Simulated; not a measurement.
**SiPb (model cell, started as NiAs type): phonon inputs changed**

Wanted: the effect of changed and faulty phonon settings on SiPb (model cell, started as NiAs type).

Calculated with an electronic-structure code; DFT PBEsol, scalar-relativistic, plane waves, PAW.

The structure was built from a prototype and need not be the compound's stable phase.

**1. Set-up**

It takes space group P6_3/mmc (No. 194, hexagonal). The conventional cell has a = 3.885 Å, b = 3.885 Å, c = 7.425 Å, α = 90.00°, β = 90.00°, γ = 120.00°. Nearest to Pb lie 6 Si at 2.91 Å. Nearest to Si lie 6 Pb at 2.91 Å. Farther neighbours are not listed.

**2. Zone-centre response**

The cell comes from relaxations at this level that are not shown. The zone centre comes first: it holds the modes that light can see, as far as symmetry allows. No field response is asked, since the mesh shows no gap.

The input, input.yaml:

```yaml
crystal:
  lattice:
    - [3.8849729732, 0.0, 0.0]
    - [-1.9424864866, 3.3644852878, 0.0]
    - [0.0, 0.0, 7.425418006]
  atoms:
    - { symbol: Pb, position: [0.0, 0.0, 0.0] }
    - { symbol: Pb, position: [0.0, 0.0, 0.5] }
    - { symbol: Si, position: [0.3333333333, 0.6666666667, 0.25] }
    - { symbol: Si, position: [0.6666666667, 0.3333333333, 0.75] }
kpoints:
  mp_grid: { grid: [12, 12, 6] }
hamiltonian:
  xc: pbesol
scf:
  occupations: { method: methfessel_paxton, width: 0.15 }
output:
  eigenvalues: true
phonons:
  method: dfpt
```

Started as:

```console
$ dft run input.yaml --threads 4 --pin off --max-ram 7168MiB --backend cpu --events-out ev --progress --plain --runs-dir out
```

Numbers of over 12 decimals in the logs are rounded to 6 here.

What it wrote:

```text
Engine: dft, aarch64-unknown-linux-gnu
Pseudopotentials: kind: paw
Pseudopotential: Pb, paw, valence charge 14, recommended cutoff 420 eV (normal), Pb.paw
Pseudopotential: Si, paw, valence charge 4, recommended cutoff 420 eV (normal), Si.paw
Functional definition: PBEsol
  exchange = pbesol_x
  correlation = pbesol_c
Crystal: 4 atoms, lattice volume = 97.057 Å³
Basis set: ecut = 420 eV, 1897 PW (Γ), exchange–correlation on 54×54×100 points (8 copies of the dense FFT grid, shifted against one another)
Bands: 22, of which v1, the nominal top of the filled ones, is band 18 counted from 1 (17 counted from 0)
Symmetry: 24 space group operations
k-points: 242 of 864 (irreducible under 2 space group operations, time reversal used)
Non-local potential: Pb, projectors of the file, l = 0: 2, l = 1: 2, l = 2: 2, l = 3: 2
Non-local potential: Si, projectors of the file, l = 0: 2, l = 1: 2, l = 2: 2
PAW form: soft (Blöchl's): semilocal exchange-correlation on the pseudo side does not see the compensation charge
PAW frozen core: Pb, regenerated for the run's functional, and the local potential with it (the file was generated under x = pbe(κ = 0.804, μ = 0.219515), c = pbe(β = 0.066725))
PAW frozen core: Si, regenerated for the run's functional, and the local potential with it (the file was generated under x = pbe(κ = 0.804, μ = 0.219515), c = pbe(β = 0.066725))
PAW one-centre angular grid: Pb, 590 points (default); XC on 64 Gauss nodes
PAW one-centre angular grid: Si, 110 points (default); XC on 64 Gauss nodes
Initial density: superposition of atomic densities (neutral atoms: chi_scale 0, normalization atom), corrected by the library's trained network
Initial wavefunctions: pseudopotential atomic-orbital guess
Functional: x = pbesol(κ = 0.804, μ = 0.123457), c = pbesol(β = 0.046)
SCF iter   1: F=—  HF=-24750.733896 eV  |F-HF|=—  |Δ(HF+E_count)|=         —  Δρ=2.75e-3  dr2=1.09e-2  ethr=1.77e-3  ⟨swp⟩=6.1  Hψ=26871  notcnv=0
preconditioner: auto → Kerker (q_TF=auto, 2.313 Å⁻¹)  [metal: Δε(μ)=0.023 eV  Ē_g=13.511 eV  σ=0.150 eV  W_gap=0.13  n_scr=22 (ndim 8)  ℏωp=22.6 eV  f_vac=0.000  D(μ)=2.41/eV (n_scr^D=22)]
SCF iter   2: F=—  HF=-24750.729539 eV  |F-HF|=—  |Δ(HF+E_count)|=   4.36e-3  S|Δr|=    0.00e0  Δρ=1.65e-3  dr2=3.99e-3  ethr=3.02e-5  ⟨swp⟩=2.2  Hψ=10437  notcnv=0  defer=3
SCF iter   3: F=—  HF=-24750.728404 eV  |F-HF|=—  |Δ(HF+E_count)|=   1.13e-3  S|Δr|=    0.00e0  Δρ=4.77e-4  dr2=1.69e-4  ethr=1.11e-5  ⟨swp⟩=2.3  Hψ=9359  notcnv=0  defer=3
SCF iter   4: F=—  HF=-24750.728372 eV  |F-HF|=—  |Δ(HF+E_count)|=   3.23e-5  S|Δr|=    0.00e0  Δρ=1.82e-4  dr2=3.22e-5  ethr=4.71e-7  ⟨swp⟩=2.8  Hψ=9895  notcnv=0  defer=3
SCF iter   5: F=—  HF=-24750.728369 eV  |F-HF|=—  |Δ(HF+E_count)|=   2.88e-6  S|Δr|=    0.00e0  Δρ=4.24e-5  dr2=2.02e-6  ethr=8.96e-8  ⟨swp⟩=3.0  Hψ=9919  notcnv=0  defer=3
SCF iter   6: F=—  HF=-24750.728366 eV  |F-HF|=—  |Δ(HF+E_count)|=   2.55e-6  S|Δr|=    0.00e0  Δρ=2.63e-5  dr2=5.95e-7  ethr=5.60e-9  ⟨swp⟩=1.8  Hψ=6037  notcnv=0  defer=3
SCF iter   7: F=—  HF=-24750.728366 eV  |F-HF|=—  |Δ(HF+E_count)|=   1.83e-7  S|Δr|=    0.00e0  Δρ=4.10e-6  dr2=1.79e-8  ethr=1.65e-9  ⟨swp⟩=2.2  Hψ=9121  notcnv=0  defer=3
SCF iter   8: F=—  HF=-24750.728366 eV  |F-HF|=—  |Δ(HF+E_count)|=   5.29e-9  S|Δr|=    0.00e0  Δρ=5.40e-7  dr2=2.36e-10  ethr=4.98e-11  ⟨swp⟩=2.0  Hψ=9647  notcnv=0  defer=3
SCF iter   9: F=—  HF=-24750.728366 eV  |F-HF|=—  |Δ(HF+E_count)|=  2.55e-11  S|Δr|=    0.00e0  Δρ=1.03e-7  dr2=1.44e-11  ethr=1.00e-12  ⟨swp⟩=3.0  Hψ=9915  notcnv=0  defer=3
SCF iter  10: F=-24750.728366 eV  HF=-24750.728366 eV  |F-HF|=3.64e-12  |Δ(HF+E_count)|=  3.64e-12  S|Δr|=    0.00e0  Δρ=1.74e-8  dr2=3.90e-13  ethr=1.00e-12  ⟨swp⟩=6.3  Hψ=23906  notcnv=0
SCF 1 converged in 10 iterations: F = -24750.728366 eV  dr2 = 3.90e-13
  greatest PAW one-centre occupation: 0.978 electrons in one spin orbital (limit 2), on the Pb atom at site 0 (counted from 0), in its partial waves of l = 2
DFPT response loops at Γ: preconditioner auto → Kerker (q_TF=auto, 2.313 Å⁻¹) (partly filled bands, converged f_vac=0.000); β = 1.00, the filter's whole step (`scf.mixing.beta` (0.50) is not read by the response loops under this deck's `scf.mixing.preconditioner`; to damp them name `kerker` or `kerker_dos`, under which they read `scf.mixing.beta`, and type it under 1.00, their step now; both keys bind the ground state too); Broyden in place of MSR1
SCF converged after 10 iterations
Stability not checked: this state was not tested for a lower state beside it, because cold or Methfessel-Paxton smearing, or corrected tetrahedra, fill the levels in a way that the test cannot read (fill_not_monotonic; see scf.lower_state_search)
Free energy (F): -24750.728366 eV
Harris-Foulkes:  -24750.728366 eV  (|F-HF|=3.64e-12)
Internal energy: -24750.727474 eV  (E = F + TS)
E sigma→0 (E₀):  -24750.728143 eV
Entropy (-TS):   -0.000892 eV (-0.223 meV/atom)
Fermi energy:    9.380290 eV
Step filling:    the computed levels leave a gap of 0.0000 eV = 0.0 smearing widths at the electron count; against every level under it full and every level over it empty, smearing changes F+E_penalty+E_count by +0.250 meV and its σ→0 estimate by +0.473 meV
--- Per-component energies (eV) ---
  E_band       = -75.793416
  E_kinetic    = 657.167803
  E_local      = -2349.655558  (includes V_loc(G=0)·N_el)
  E_nonlocal   = 756.488539
  E_hartree    = 949.341980
  E_xc         = -545.613428
  E_vxc        = -357.028877  (∫ρ·V_xc dr)
  E_paw        = -21512.107179  (= ΣΔE_a)
  E_vpaw       = -681.449384  (= ΣTr[D̂ρ^β])
  E_aug_tail   = 0.000112  (compensation charges beyond the density's cutoff)
  E_ewald      = -2706.537099
  E_core_change = 0.187355  (= ΣΔE_core)
  E_smearing   = -0.000892  (= −TS)
  E_closure    = 0.000000  (closes the sum)
  Σ components = -24750.728366   (vs F -24750.728366, Δ=0.00e0)
--- Band table (eV; the first three rows and the last of 242) ---
  k-point 0: bands = [... 14 lower, 8.0951, 9.9542, 9.9542, 11.1671, 11.1671, 12.4801, 13.4520, 13.4520]
  k-point 1: bands = [... 14 lower, 9.2095, 10.0239, 10.0239, 11.0755, 11.0755, 12.3555, 13.4034, 13.4034]
  k-point 2: bands = [... 14 lower, 10.2223, 10.2223, 10.3760, 10.8299, 10.8299, 11.9637, 13.3496, 13.3496]
  k-point 241: bands = [... 14 lower, 6.0217, 6.0217, 7.3163, 7.3163, 10.0754, 10.0754, 11.2178, 11.2178]
--- Phonons (Γ-DFPT): 4 representative perturbations + reference, on 242 of 864 k-points (Σ response iterations 12) ---
  k mesh reduced under 2 symmetry operations, with k and −k counted as one. Each operation leaves every solved perturbation unchanged. A smaller set is not used because it would not reduce the number of displacements times k-points to solve
  ASR residual: 4.240e-5 → 0.000e0 eV/Å²; symmetrization residual: 5.886e-6 eV/Å²
  ASR residual per site (eV/Å²): 4.24e-5 4.24e-5 1.09e-5 1.09e-5
  Γ frequencies (cm⁻¹): 0.00 0.00 0.00 54.31 54.31 80.78 163.50 163.50 172.29 172.29 187.38 196.26
  non-analytic LO–TO correction: not included (Born effective charges unavailable; polar crystals: no LO–TO splitting at Γ)
```

Run time: 74 s. Hardware: 4 threads of Arm Neoverse V1, shared host; peak memory 2 GiB; 4.6 min of CPU time.

In the SCF lines HF is the Harris–Foulkes energy and dr2 the Hartree energy of the density residual, in eV; the loop may stop once dr2 is under the threshold and the program's other checks hold. Hψ counts applications of the Hamiltonian.

Numbers from this step:

```
volume per atom                                         : 24.26 Å³
gap on the k-mesh                                       : 0 eV
sum-rule residual before enforcement                    : 4.24e-5 eV/Å²
point group                                             : 6/mmm
highest optical mode at the zone centre (no LO-TO term) : 196.3 cm⁻¹
lowest optical zone-centre mode                         : 54.31 cm⁻¹
```

Patterns of degenerate modes are one choice out of their space. The modes at Γ (shares of kinetic energy by element, %):

```
mode  frequency (cm⁻¹)  symmetry  Pb %  Si %
   1               0.0  acoustic    88    12
   2               0.0  acoustic    88    12
   3               0.0  acoustic    88    12
   4              54.3       E2u   100     0
   5              54.3       E2u   100     0
   6              80.8       B2u   100     0
   7             163.5       E2g     0   100
   8             163.5       E2g     0   100
   9             172.3       E1u    12    88
  10             172.3       E1u    12    88
  11             187.4       B1g     0   100
  12             196.3       A2u    12    88
```

Displacements in mode 4 (54.3 cm⁻¹), the largest set to 1:
```
Pb1 -0.35  1.00  0.00
Pb2  0.35 -1.00  0.00
Si3  0.00  0.00  0.00
Si4  0.00  0.00  0.00
```

Displacements in mode 6 (80.8 cm⁻¹), the largest set to 1:
```
Pb1  0.00  0.00  1.00
Pb2  0.00  0.00 -1.00
Si3  0.00  0.00  0.00
Si4  0.00  0.00  0.00
```

Before it was imposed, the acoustic sum rule was missed by 4.2e-5 eV/Å². Small misses are needed for a sound result but don't prove that mesh and cutoff are converged. The lowest optical mode is real, 54.3 cm⁻¹.

**3. The dispersion**

The mesh has a single point along some directions, so zone-edge points there are not solved. Linear response on a 2×2×1 q mesh gives force constants as far as a supercell of that size would.

input.yaml: that of step 2 with these lines changed.

```diff
@@ -20 +20,9 @@
   method: dfpt
+  qmesh: [2, 2, 1]
+  temperatures: { t_max: 1000, t_step: 50 }
+  qpath:
+    path:
+      - [[0.0, 0.0, 0.0], [0.5, 0.0, 0.0], [0.33333333, 0.33333333, 0.0], [0.0, 0.0, 0.0], [0.0, 0.0, 0.5], [0.5, 0.0, 0.5], [0.33333333, 0.33333333, 0.5], [0.0, 0.0, 0.5]]
+      - [[0.5, 0.0, 0.5], [0.5, 0.0, 0.0]]
+      - [[0.33333333, 0.33333333, 0.5], [0.33333333, 0.33333333, 0.0]]
+    npoints: 10
```

What it wrote:

```text
[...]
Crystal: 4 atoms, lattice volume = 97.057 Å³
Basis set: ecut = 420 eV, 1897 PW (Γ), exchange–correlation on 54×54×100 points (8 copies of the dense FFT grid, shifted against one another)
Bands: 22, of which v1, the nominal top of the filled ones, is band 18 counted from 1 (17 counted from 0)
Symmetry: 24 space group operations
k-points: 76 of 864
[...]
SCF iter   1: F=—  HF=-24750.734153 eV  |F-HF|=—  |Δ(HF+E_count)|=         —  Δρ=2.74e-3  dr2=1.09e-2  ethr=1.77e-3  ⟨swp⟩=6.1  Hψ=8438  notcnv=0
[...]
SCF iter  10: F=-24750.728366 eV  HF=-24750.728366 eV  |F-HF|=0.00e0  |Δ(HF+E_count)|=    0.00e0  S|Δr|=    0.00e0  Δρ=1.82e-8  dr2=4.26e-13  ethr=1.00e-12  ⟨swp⟩=6.5  Hψ=7705  notcnv=0
SCF 1 converged in 10 iterations: F = -24750.728366 eV  dr2 = 4.26e-13
[...]
phonons: the bands overlap, so this run is a metal and interpolates without the dipole-dipole term. If the crystal is really an insulator or semiconductor, its LO-TO splitting is missing
NSCF: frozen V_eff on 76 k-points
[...]
DFPT response loops at q = (0, 0, 0) (fractional): preconditioner auto → Kerker (q_TF=auto, 2.313 Å⁻¹) (partly filled bands, converged f_vac=0.000); β = 1.00, the filter's whole step (`scf.mixing.beta` (0.50) is not read by the response loops under this deck's `scf.mixing.preconditioner`; to damp them name `kerker` or `kerker_dos`, under which they read `scf.mixing.beta`, and type it under 1.00, their step now; both keys bind the ground state too); Broyden in place of MSR1
[...]
SCF converged after 10 iterations
[...]
Free energy (F): -24750.728366 eV
[...]
Internal energy: -24750.727474 eV  (E = F + TS)
E sigma→0 (E₀):  -24750.728143 eV
Entropy (-TS):   -0.000892 eV (-0.223 meV/atom)
Fermi energy:    9.380290 eV
[...]
--- Band table (eV; the first three rows and the last of 76) ---
  k-point 0: bands = [... 14 lower, 8.0951, 9.9542, 9.9542, 11.1671, 11.1671, 12.4801, 13.4520, 13.4520]
  k-point 1: bands = [... 14 lower, 9.2095, 10.0239, 10.0239, 11.0755, 11.0755, 12.3555, 13.4034, 13.4034]
  k-point 2: bands = [... 14 lower, 10.2223, 10.2223, 10.3760, 10.8299, 10.8299, 11.9637, 13.3496, 13.3496]
  k-point 75: bands = [... 14 lower, 5.3687, 5.3687, 8.0579, 8.0579, 9.3882, 9.3882, 10.3571, 10.3571]
--- Phonons (Γ-DFPT): 4 representative perturbations + reference (Σ response iterations 12) ---
  ASR residual: 4.866e-5 → 0.000e0 eV/Å²; symmetrization residual: 4.475e-6 eV/Å²
  ASR residual per site (eV/Å²): 4.87e-5 4.87e-5 1.78e-5 1.78e-5
[...]
--- Phonons (arbitrary-q DFPT): 2 irreducible q on the 2×2×1 mesh ---
  q = [0.0000, 0.0000, 0.0000] (star 1, of the zone-centre solve; hermiticity 2.11e-6, symmetrization 1.18e-11): -0.00 -0.00 0.00 54.31 54.31 80.78 163.50 163.50 172.29 172.29 187.38 196.26
  q = [0.0000, -0.5000, 0.0000] (star 3, 6 solved perturbations in 1242 linear systems a pass and spin channel, the states on 242 of 864 k-point pairs; hermiticity 1.12e-6, symmetrization 1.41e-13): 17.85 25.15 37.24 68.01 68.47 84.04 169.49 172.18 177.56 178.73 184.62 218.29
  sum rule: each row above includes the acoustic sum rule's correction from the zone centre's row sums; it moved no ω² by more than (0.42 cm⁻¹)²
  mesh force constants: q→R imaginary residual 2.14e-17; ASR residual 4.866e-5 → 0.000e0 eV/Å²; symmetrization residual 3.997e-15 eV/Å²
  interpolated dispersion: 93 rows × 12 modes
  density of states and harmonic sums: on the 18×18×9 q-mesh, interpolated from the force constants of a 2×2×1 supercell (no non-analytic term)
  largest difference from the sums on the solved wave vectors: F 1.74e-1 eV, S 2.38e-4 and C_V 6.45e-5 eV/K
  zero-point energy: 0.086117 eV/cell   skipped modes (ω ≤ 0): 3   left out of the sums: 8.57e-5 of the cell's modes: C_V's classical limit lies that fraction below 3 k_B per atom; for a crystal, a wire or a layer, F and S can be off by more, and a phonons.interpolated_qmesh denser along its periods is the remedy for the sampling
```

Wall time 2.1 min (4 threads); peak memory 1.5 GiB.

Numbers from this step:

* sum-rule residual before enforcement: 4.87e-5 eV/Å²
* lowest mode on the q mesh (acoustic modes at Γ apart): 17.85 cm⁻¹
* highest frequency at a solved wavevector (no LO-TO term at Γ): 218.3 cm⁻¹

Frequencies (cm⁻¹) solved at each irreducible wavevector; negative means imaginary. Frequencies by wavevector, by row:

| q in reciprocal lattice units | star | mode 1 | mode 2 | mode 3 | mode 4 | mode 10 | mode 11 | mode 12 |
| --- | --- | --- | --- | --- | --- | --- | --- | --- |
| 0 0 0 | 1 | 0 | 0 | 0 | 54.3 | 172.3 | 187.4 | 196.3 |
| 0 -0.5 0 | 3 | 17.9 | 25.1 | 37.2 | 68 | 178.7 | 184.6 | 218.3 |

Symmetry leaves 2 wavevectors to solve. The lowest mode among them, the acoustic zeros apart, lies at q = (0, -0.5, 0) and is real, 17.9 cm⁻¹.

**4. Test: finite displacements in a 5×5×5 supercell**

The change under test: finite displacements in a 5×5×5 supercell. Against the base run the input also has a cap on SCF iterations.

input.yaml: that of step 3 with these lines changed.

```diff
@@ -16,2 +16,3 @@
   occupations: { method: methfessel_paxton, width: 0.15 }
+  max_iter: 60
 output:
@@ -19,4 +20,4 @@
 phonons:
-  method: dfpt
-  qmesh: [2, 2, 1]
+  method: fd
+  supercell: [5, 5, 5]
   temperatures: { t_max: 1000, t_step: 50 }
```

What it wrote:

```text
Error: 3 input errors — fix all and re-run
  1. invalid value for `phonons.supercell`: axis 0: the count 5 must divide kpoints.mp_grid.grid dimension 12 — the displaced supercells solve the k-mesh folded onto them, whose points must be the deck's own; the next dimension that the batch's repeats divide is 15
  2. invalid value for `phonons.supercell`: axis 1: the count 5 must divide kpoints.mp_grid.grid dimension 12 — the displaced supercells solve the k-mesh folded onto them, whose points must be the deck's own; the next dimension that the batch's repeats divide is 15
  3. invalid value for `phonons.supercell`: axis 2: the count 5 must divide kpoints.mp_grid.grid dimension 6 — the displaced supercells solve the k-mesh folded onto them, whose points must be the deck's own; the next dimension that the batch's repeats divide is 10
```

Run time: 0.01 s. Hardware: 4 threads; peak memory 0.14 GiB.

The program refused the input before any cycle.

The program's message: “Error: 3 input errors — fix all and re-run
  1. invalid value for `phonons.supercell`: axis 0: the count 5 must divide kpoints.mp_grid.grid dimension 12 — the displaced supercells solve the k-mesh fol …”

The fault put into the input: a supercell that doesn't divide the k mesh.

(Continued in part 2 of 2.)

[Logs are printed without paths, hosts, clocks, repeated set-up lines and the standing remarks that a program may print on its own settings, such as how far it seeks lower states.]

[Hosts, paths, dates, database ids (printed as entryN), source tags and the programs' standing remarks are cut or masked in the printed files.]
